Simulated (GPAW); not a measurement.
# Screening of a field by Cl-GeGe-Cl chair monolayer, part 2 of 2

How does Cl-GeGe-Cl chair monolayer screen a perpendicular field?

GPAW 26.7.0; GPAW, PAW setups; layer in a repeated cell with vacuum, relaxation of atoms and in-plane cell (the session's first sound run).

So far. Step 5 (In a field): The dipole is now -0.0487 e Å, against 0.0016 in the run without a field.

### Step 8. Field on

File run.py:

```python
import json
import numpy as np
from ase import Atoms
from gpaw import GPAW, PW
from gpaw.external import ConstantElectricField

slab = Atoms(
    ['Cl', 'Ge', 'Ge', 'Cl'],
    positions=[
        [2.11346, 1.22020, 8.00000],
        [2.11346, 1.22020, 10.19066],
        [-0.00000, 2.44041, 10.87006],
        [-0.00000, 2.44041, 13.06072]],
    cell=[[4.22691, -0.0, 0.0], [-2.11346, 3.66061, 0.0], [0.0, 0.0, 21.0607]],
    pbc=[True, True, False])

slab.calc = GPAW(mode=PW(400), xc='PBE', kpts={'size': (9, 9, 1), 'gamma': True},
                 occupations={'name': 'fermi-dirac', 'width': 0.05}, nbands='200%',
                 convergence={'density': 1e-05}, maxiter=200,
                 poissonsolver={'dipolelayer': 'xy'},
                 external=ConstantElectricField(0.1, [0, 0, 1]),
                 symmetry={'tolerance': 1e-3}, txt='slab.txt')
result = {}
energy = slab.get_potential_energy()
fermi = slab.calc.get_fermi_level()
v = slab.calc.get_electrostatic_potential().mean((0, 1)) - fermi
n = slab.calc.get_pseudo_density().mean((0, 1))
L = slab.cell[2, 2]
z = np.arange(len(v)) * L / len(v)
low, high = slab.positions[:, 2].min(), slab.positions[:, 2].max()
below, above = np.interp([low - 5.8, high + 5.8], z, v)
slopes = [np.interp(x, z, np.gradient(v, z)) for x in (low - 5.8, high + 5.8)]
eps = np.array([[slab.calc.get_eigenvalues(k, s) for k in range(len(slab.calc.get_ibz_k_points()))]
                for s in range(slab.calc.get_number_of_spins())]) - fermi
top, bottom = eps[eps < 0].max(), eps[eps > 0].min()
dipole = slab.get_dipole_moment()[2]
print(f'energy {energy:.4f} eV, Fermi level {fermi:.4f} eV, dipole {dipole:.5f} e A')
print(f'potential 5.8 A off the faces, from the Fermi level: lower {below:.4f} eV, upper {above:.4f} eV')
print(f'slope of the potential there: lower {slopes[0]:.5f}, upper {slopes[1]:.5f} eV/A')
print(f'nearest levels on the mesh: {top:.4f} and {bottom:.4f} eV')
print('magnetic moment', round(slab.get_magnetic_moment(), 3))
result.update(energy=energy, fermi=fermi, dipole=dipole, below=below, above=above, slopes=slopes, edges=[top, bottom],
              z=z.tolist(), v=v.tolist(), n=n.tolist(), positions=slab.positions.tolist(),
              forces=slab.get_forces(apply_constraint=False).tolist(), moments=slab.get_magnetic_moments().tolist())
json.dump(result, open('result.json', 'w'))
```

Started as:

```bash
> OMP_NUM_THREADS=1 OPENBLAS_NUM_THREADS=1 python run.py
```

Run time: 45 s. Hardware: 1 thread of Intel Xeon Platinum 8488C (Sapphire Rapids), shared host; peak memory 0.33 GiB.

The dipole is now 0.0487 e Å, against 0.0016 in the run without a field.

### Step 9. Field on

run.py, as its differences from that of step 8:

```diff
@@ -20,3 +20,3 @@
                  poissonsolver={'dipolelayer': 'xy'},
-                 external=ConstantElectricField(0.1, [0, 0, 1]),
+                 external=ConstantElectricField(0.2, [0, 0, 1]),
                  symmetry={'tolerance': 1e-3}, txt='slab.txt')
```

Run time: 45 s. Hardware: 1 thread; peak memory 0.33 GiB.

The dipole is now 0.0974 e Å, against 0.0016 in the run without a field.

### Step 10. Field on

run.py, as its differences from that of step 9:

```diff
@@ -20,3 +20,3 @@
                  poissonsolver={'dipolelayer': 'xy'},
-                 external=ConstantElectricField(0.2, [0, 0, 1]),
+                 external=ConstantElectricField(0.3, [0, 0, 1]),
                  symmetry={'tolerance': 1e-3}, txt='slab.txt')
```

Elapsed: 45 s, on 1 thread; peak memory 0.33 GiB.

Table of electrostatic potential energy of an electron (without an applied field's), less the Fermi level, planar mean by z:

| z (Å) | electrostatic potential energy of an electron (without an applied field's), less the Fermi level, planar mean (eV) |
| --- | --- |
| 0.0 | 6.24 |
| 0.5 | 7.09 |
| 1.0 | 7.09 |
| 1.5 | 7.09 |
| 2.0 | 7.09 |
| 2.5 | 7.09 |
| 3.0 | 7.09 |
| 3.5 | 7.09 |
| 4.0 | 7.09 |
| 4.5 | 7.09 |
| 5.0 | 7.09 |
| 5.5 | 7.08 |
| 6.0 | 7.06 |
| 6.5 | 6.93 |
| 7.0 | 6.19 |
| 7.5 | 2.18 |
| 8.0 | -6.10 |
| 8.5 | 1.16 |
| 9.0 | 3.43 |
| 9.5 | -0.150 |
| 10.0 | -9.10 |
| 10.5 | -12.9 |
| 11.0 | -10.4 |
| 11.5 | -1.44 |
| 12.0 | 2.51 |
| 12.5 | 0.877 |
| 13.0 | -7.32 |
| 13.5 | -0.311 |
| 14.0 | 4.36 |
| 14.5 | 5.22 |
| 15.0 | 5.35 |
| 15.5 | 5.38 |
| 16.0 | 5.38 |
| 16.5 | 5.38 |
| 17.0 | 5.38 |
| 17.5 | 5.38 |
| 18.0 | 5.38 |
| 18.5 | 5.38 |
| 19.0 | 5.38 |
| 19.5 | 5.38 |
| 20.0 | 5.38 |
| 20.5 | 5.38 |

The dipole is now 0.146 e Å, against 0.0016 in the run without a field.

### Step 11. The series

The members are put on one axis.

This step: induced dipole against applied field (GPAW 26.7.0).

Table of dipole along the normal by field:

```csv
field (V/Å),dipole along the normal (e·Å)
-0.200,-0.0974
-0.100,-0.0487
-0.050,-0.0243
0.000,0.00161
0.050,0.0243
0.100,0.0487
0.200,0.0974
0.300,0.146
```

### Step 12. A changed run

One more run, with changed settings.

This step: GPAW, PAW setups; slab in vacuum (GPAW 26.7.0).

run.py, as its differences from that of step 10:

```diff
@@ -4,3 +4,2 @@
 from gpaw import GPAW, PW
-from gpaw.external import ConstantElectricField
 
@@ -17,6 +16,5 @@
 slab.calc = GPAW(mode=PW(400), xc='PBE', kpts={'size': (9, 9, 1), 'gamma': True},
-                 occupations={'name': 'fermi-dirac', 'width': 0.05}, nbands='200%',
-                 convergence={'density': 1e-05}, maxiter=200,
+                 occupations={'name': 'fermi-dirac', 'width': 1.0}, nbands='200%',
+                 convergence={'density': 1e-05}, maxiter=100,
                  poissonsolver={'dipolelayer': 'xy'},
-                 external=ConstantElectricField(0.3, [0, 0, 1]),
                  symmetry={'tolerance': 1e-3}, txt='slab.txt')
```

Wall time 27 s (1 thread); peak memory 0.22 GiB.

The run finished. A setting was moved off its sound value on purpose, so it serves as a test and not as the result.

The fault put into the input: a smearing of electronvolts (width = 1.0).

Side by side:

```
                quantity  this run  sound run  difference
upper work function (eV)    5.6110     6.2324      -0.621
lower work function (eV)    5.6143     6.2357      -0.621
```

The two runs differ clearly in the upper work function: 5.61 eV against 6.23 eV.

### Step 13. Outcome

```
work function, both faces                      : 6.23 eV
dipole along the normal                        : 0.0016 e Å, near the numerical noise
induced dipole per field                       : 0.487 e Å per V/Å
out-of-plane polarisability per area, α/(ε0 A) : 5.69 Å
```

What this shows: The field induces 0.487 e Å per V/Å, a polarisable thickness α/(ε0 A) of 5.69 Å beside 5.06 Å between the outermost nuclei. A perfect conductor would give the distance between its two image planes; a dielectric of thickness t gives t(1 - 1/ε). The induced dipole is linear in the field over this range. The starting lattice was a guess from atomic radii; the relaxation moved it by 7 %. The small printed dipole stands for a step of -19 meV from the lower to the upper face, and the probes find -3.3 meV; values this small are near the numerical noise of both. A level lies at the Fermi level, so the layer came out without a gap at this level of theory, however far the next level lies. The layer's cell and atoms come from the relaxation; spin-orbit coupling and temperature are left out.

[Logs are printed without paths, hosts, clocks, repeated set-up lines and the standing remarks that a program may print on its own settings, such as how far it seeks lower states.]

[Hosts, paths, dates, database ids (printed as entryN), source tags and the programs' standing remarks are cut or masked in the printed files.]
